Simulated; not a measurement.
# From HSE06 to G0W0: WSO (2H monolayer (Janus)), part 2 of 2

Aim: the quasiparticle gap of WSO (2H monolayer (Janus)), starting from HSE06.

HSE06, then G0W0 on it, plane waves, PAW. Known limits of the many-body steps: not at the basis limit; coarse mesh for a sheet; no spin-orbit coupling.

So far. Step 2 (HSE06 levels on the mesh and at the corners of the zone): The gap is indirect, with the least direct gap 0.98 eV higher.

In doubt: masses and optical values from hybrid runs of this build are listed as unsure, which bears on the screening that GW takes from such a start.

### Step 3. G0W0 on the 6×6×1 mesh

G0W0 replaces the xc potential by the self-energy, built once from these orbitals. Only a window of levels is corrected, while the sums run over the empty bands that the input names. This step takes PAW set soft_1 files.

This step: G0W0 on HSE06, plane waves, PAW; PAW set soft_1.

File input.yaml:

```yaml
crystal:
  lattice:
    - [3.0054232082, 0.0, 0.0]
    - [-1.5027116041, 2.6027728474, 0.0]
    - [0.0, 0.0, 28.8]
  atoms:
    - { symbol: W, position: [0.3333333333, 0.6666666667, 0.5081420806] }
    - { symbol: O, position: [0.6666666667, 0.3333333333, 0.5486219072] }
    - { symbol: S, position: [0.6666666667, 0.3333333333, 0.4513780928] }
  periodic: [true, true, false]
kpoints:
  mp_grid: { grid: [6, 6, 1] }
hamiltonian:
  xc: hse06
  pseudopotentials: { kind: paw, paw: { folder: soft_1 } }
scf:
  occupations: { method: fixed }
gw:
  n_empty_bands: 202
  ecut_chi: 54.0
  qp_bands: [v2, c2]
  qp_kpoints: band_edges
  screening: { model: contour_deformation }
```

Run with:

```sh
$ dft run input.yaml --threads 4 --pin off --max-ram 17510MiB --backend cpu --events-out ev --progress --plain --runs-dir out
```

Numbers of over 12 decimals in the logs are rounded to 6 here.

Output:

```text
[...]
Crystal: 3 atoms, lattice volume = 225.286 Å³
Basis set: ecut = 420 eV, 4249 PW (Γ)
Bands: 17, of which v1, the nominal top of the filled ones, is band 13 counted from 1 (12 counted from 0)
Symmetry: 6 space group operations
[...]
k-points: 7 of 36 (time reversal used)
[...]
SCF iter   8: F=-11856.779628 eV  HF=-11856.779630 eV  |F-HF|=1.80e-6  |Δ(HF+E_count)|=   2.17e-4  Δρ=7.20e-5  dr2=6.15e-6  ethr=6.45e-6  ⟨swp⟩=2.9  Hψ=283  notcnv=0
SCF 1 stopped early in 8 iterations: F = -11856.779628 eV  dr2 = 6.15e-6
[...]
Frozen-core exchange: fock
SCF iter   1: F=—  HF=-11857.814393 eV  |F-HF|=—  |Δ(HF+E_count)|=         —  Δρ=4.76e-3  dr2=9.58e-2  ethr=2.36e-7  ⟨swp⟩=9.1  Hψ=761  notcnv=0
[...]
SCF iter   9: F=-11857.797681 eV  HF=-11857.797681 eV  |F-HF|=2.56e-8  |Δ(HF+E_count)|=   6.64e-6  Δρ=1.78e-6  dr2=1.41e-6  ethr=7.99e-8  ⟨swp⟩=3.0  Hψ=307  notcnv=0
SCF 2 stopped early in 9 iterations: F = -11857.797681 eV  dr2 = 1.41e-6
[...]
hybrid outer 1: dexx = +9.371e-3 eV, tail = 1.53e-5 eV
[...]
Frozen-core exchange: fock
SCF iter   1: F=—  HF=-11857.797653 eV  |F-HF|=—  |Δ(HF+E_count)|=         —  Δρ=2.49e-5  dr2=1.09e-6  ethr=2.95e-7  ⟨swp⟩=3.0  Hψ=291  notcnv=0
[...]
SCF iter   4: F=-11857.797653 eV  HF=-11857.797653 eV  |F-HF|=4.56e-9  |Δ(HF+E_count)|=   2.65e-8  Δρ=1.70e-6  dr2=4.86e-8  ethr=1.97e-11  ⟨swp⟩=3.9  Hψ=610  notcnv=0  defer=1
SCF 3 converged in 4 iterations: F = -11857.797653 eV  dr2 = 4.86e-8
[...]
NSCF: frozen V_eff on 7 k-points
Exchange-term sweep: 0 of 7 (spin, k) points
Exchange-term sweep: 1 of 7 (spin, k) points
Exchange-term sweep: 2 of 7 (spin, k) points
Exchange-term sweep: 3 of 7 (spin, k) points
Exchange-term sweep: 4 of 7 (spin, k) points
Exchange-term sweep: 5 of 7 (spin, k) points
Exchange-term sweep: 6 of 7 (spin, k) points
Exchange-term sweep: 7 of 7 (spin, k) points
G₀W₀ screening: q 1/7
[... further progress lines ...]
[...]
Free energy (F): -11857.797653 eV
Frozen-core exchange: fock
[...]
Internal energy: -11857.797653 eV  (E = F + TS)
E sigma→0 (E₀):  -11857.797653 eV
Fermi energy:    -6.146527 eV
[...]
--- Band table (eV; the first three rows and the last of 7) ---
  k-point 0: bands = [... 9 lower, -10.1304, -8.6100, -8.6100, -6.1465, -3.0255, -3.0255]
  k-point 1: bands = [... 9 lower, -10.4610, -9.3186, -8.9507, -6.8168, -3.3788, -3.1127]
  k-point 2: bands = [... 9 lower, -11.7933, -9.5950, -8.9725, -7.8925, -3.2996, -2.8920]
  k-point 6: bands = [... 9 lower, -11.9388, -10.9501, -9.8824, -7.1424, -4.0073, -2.1376]
  the weakly bound empty levels are not read free of the cell's end (exact_exchange)
  guard bands above this table: 2 of the run's 17 bands. The solve was not asked for them (output.publish_guard_bands: true or output.eigenvalues: true publishes all)
--- G₀W₀: contour deformation, 6 samples at zero and on the imaginary axis and 2 off it, 36 q-points, 202 empty bands' worth ---
  eigenvalues of the whole cell's RPA ε∞ on this k-mesh (on a slab, of 1 + 4πα/V) = 1.1387, 2.7602, 2.7602; static W/v taken at q = 0 is 0.559053
  bands read: the sum over 215 bands ends inside a degenerate multiplet in 1 slot, whose members it reads at an even weight; the widest, k=0: bands 215 to 216 (counted from 1) at 1/2 each
  gw.qp_kpoints: band_edges: 7 of 7 stored k-points solved, in 1 pass; an edge of the gap read off the rows below is read off those points alone
    ik  band        ε_KS         Σx   Σc(E_QP)       V_xc       Z   E_QP_lin       E_QP  E_QP is
     0    12     -8.6100   -20.9744     1.9187   -19.3245  0.7696    -8.3423    -8.3411  root
     0    13     -6.1465   -20.8133     1.3921   -19.6726  0.7724    -5.8959    -5.8951  root
     0    14     -3.0255   -16.2716    -3.4464   -20.5857  0.7680    -2.1436    -2.1579  root
     0    15     -3.0255   -16.2716    -3.4464   -20.5857  0.7680    -2.1436    -2.1579  root
     1    12     -8.9507   -20.4406     1.9284   -18.7453  0.7682    -8.7183    -8.7175  root
     1    13     -6.8168   -21.2785     1.6172   -19.9445  0.7683    -6.5347    -6.5336  root
     1    14     -3.3788   -14.0694    -3.3302   -18.1552  0.7765    -2.6130    -2.6232  root
     1    15     -3.1127   -15.7876    -3.3521   -19.9822  0.7680    -2.2567    -2.2701  root
     2    12     -8.9725   -20.4981     2.2414   -18.4943  0.7682    -8.7358    -8.7349  root
     2    13     -7.8925   -20.7222     1.8866   -19.0982  0.7625    -7.6310    -7.6299  root
     2    14     -3.2996   -13.8609    -3.5817   -18.1541  0.7743    -2.5785    -2.5882  root
     2    15     -2.8920   -16.0293    -3.7753   -20.5917  0.7662    -2.0925    -2.1050  root
     3    12     -8.7978   -20.7732     2.4658   -18.5660  0.7685    -8.5402    -8.5392  root
     3    13     -7.6937   -20.6048     1.9464   -18.9084  0.7681    -7.4446    -7.4436  root
     3    14     -2.8283   -14.2647    -3.9434   -18.8824  0.7646    -2.1438    -2.1540  root
     3    15     -2.3675   -16.8596    -4.1710   -21.7827  0.7575    -1.6016    -1.6155  root
     4    12     -9.1480   -20.2474     2.5665   -17.8746  0.7626    -8.9549    -8.9543  root
     4    13     -7.5660   -21.2566     1.8091   -19.7382  0.7646    -7.2766    -7.2753  root
     4    14     -3.6663   -14.0932    -3.3101   -18.1490  0.7787    -2.9110    -2.9207  root
     4    15     -2.7369   -15.4427    -3.7873   -19.9895  0.7627    -1.9647    -1.9774  root
     5    12     -9.5949   -21.4561     3.1420   -18.5606  0.7508    -9.3496    -9.3484  root
     5    13     -7.4975   -20.4481     1.5111   -19.1717  0.7709    -7.2636    -7.2628  root
     5    14     -3.3508   -15.3188    -3.4750   -19.5518  0.7701    -2.5819    -2.5929  root
     5    15     -2.3561   -15.1553    -4.0464   -19.9433  0.7627    -1.6016    -1.6146  root
     6    12     -9.8824   -22.3324     3.4279   -19.2064  0.7401    -9.5824    -9.5806  root
     6    13     -7.1424   -19.9428     1.0294   -19.1126  0.7761    -6.9438    -6.9433  root
     6    14     -4.0073   -16.1486    -3.2794   -20.2244  0.7751    -3.2003    -3.2109  root
     6    15     -2.1376   -13.1082    -3.8927   -17.7275  0.7699    -1.3996    -1.4111  root
```

The job ended after 73 s (4 threads of Intel Xeon 6975P-C (Granite Rapids), shared host; peak memory 2.6 GiB; 4.1 min of CPU time).

Numbers from this step:

```yaml
bands_summed: 215
plane_waves_in_the_screening_matrix: 197
q_points_in_the_mesh: 36
g0w0_gap_on_the_mesh: 2.684 eV
k_of_the_valence_top: 0, 0, 0
k_of_the_conduction_bottom: 0.3333, 0.3333, 0
starting_gap_on_the_mesh: 2.139 eV
z_at_the_valence_top: 0.7724
z_at_the_conduction_bottom: 0.7751
least_direct_g0w0_gap_on_the_computed_points: 3.732 eV
```

The gap on the mesh goes from 2.14 eV to 2.68 eV, a correction of +0.54 eV. Between the two edge states, bare exchange in place of the xc potential would open the gap by 5.22 eV, and correlation takes back 4.67 eV.

Limits: finite bands, cutoff and mesh; coarse mesh for a sheet; no spin-orbit coupling. v1 is the top filled band, c1 the lowest empty one. Levels before and after the correction, in eV, zero at the valence-band top of each column:

|  | conduction bottom | valence top |
| --- | --- | --- |
| HSE06 | 2.14 | 0.00 |
| G0W0 | 2.68 | 0.00 |

|  | level | occupation | energy (eV) |
| --- | --- | --- | --- |
| HSE06 | Γ v2 | 2 | -2.463 |
| HSE06 | Γ v1 | 2 | 0.000 |
| HSE06 | Γ c1-c2 | 0 | 3.121 |
| HSE06 | (0.333 0.333 0) v2 | 2 | -3.736 |
| HSE06 | (0.333 0.333 0) v1 | 2 | -0.996 |
| HSE06 | (0.333 0.333 0) c1 | 0 | 2.139 |
| HSE06 | (0.333 0.333 0) c2 | 0 | 4.009 |
| G0W0 | Γ v2 | 2 | -2.446 |
| G0W0 | Γ v1 | 2 | 0.000 |
| G0W0 | Γ c1-c2 | 0 | 3.737 |
| G0W0 | (0.333 0.333 0) v2 | 2 | -3.685 |
| G0W0 | (0.333 0.333 0) v1 | 2 | -1.048 |
| G0W0 | (0.333 0.333 0) c1 | 0 | 2.684 |
| G0W0 | (0.333 0.333 0) c2 | 0 | 4.484 |

The parts of the quasiparticle energy at the two band edges (eV; QP = start + Σx + Σc − Vxc):

| run | edge | start | Σx | Σc | Vxc | Z | QP |
| --- | --- | --- | --- | --- | --- | --- | --- |
| G0W0 | valence top | -6.15 | -20.81 | 1.39 | -19.67 | 0.77 | -5.90 |
| G0W0 | conduction bottom | -4.01 | -16.15 | -3.28 | -20.22 | 0.78 | -3.21 |

For a hybrid start, Vxc holds its share of exact exchange.

### Step 4. Results

| Item | Value |
| --- | --- |
| HSE06 gap | 2.14 eV, indirect |
| G0W0 gap on the mesh | 2.68 eV, from k = Γ to k = (0.333, 0.333, 0.000) |
| GW settings | 6×6×1 mesh, 202 empty bands, screening to 54 eV, PAW set soft_1 files |
| known limits | not at the basis limit; coarse mesh for a sheet; no spin-orbit coupling |

G0W0 changes the gap by +0.54 eV, from 2.14 eV to 2.68 eV on the mesh: the valence edge shifts by +0.25 eV and the conduction edge by +0.80 eV on the run's own scale; in a sheet such absolute shifts are far from their band limit. Z is 0.77 and 0.78 at the edges, as usual for well-defined quasiparticles. The GW step took 73 s, about 2.8 times the 26 s of the HSE06 step. Bands and cutoff are finite, so the gap is not at the basis limit. The miss can reach some tenths of an eV and take either sign; the mesh is an error of its own. The mesh in the plane is coarse for a sheet; gap and any exciton binding can still move on denser ones. The many-body steps are scalar-relativistic: spin-orbit coupling is not in them.

[Paths, hosts, dates, memory and timing lines, banners, echoed tables and standing remarks are left out of the program output.]

[Logs are printed without paths, hosts, clocks, repeated set-up lines and the standing remarks that a program may print on its own settings, such as how far it seeks lower states.]

[Runs of the session that timed out or met a known fault of the program may be left out.]

[Cells called generated may have been cut or substituted from an entry of the Crystallography Open Database or the Materials Project.]

[Hosts, paths, dates, database ids (printed as entryN), source tags and the programs' standing remarks are cut or masked in the printed files.]
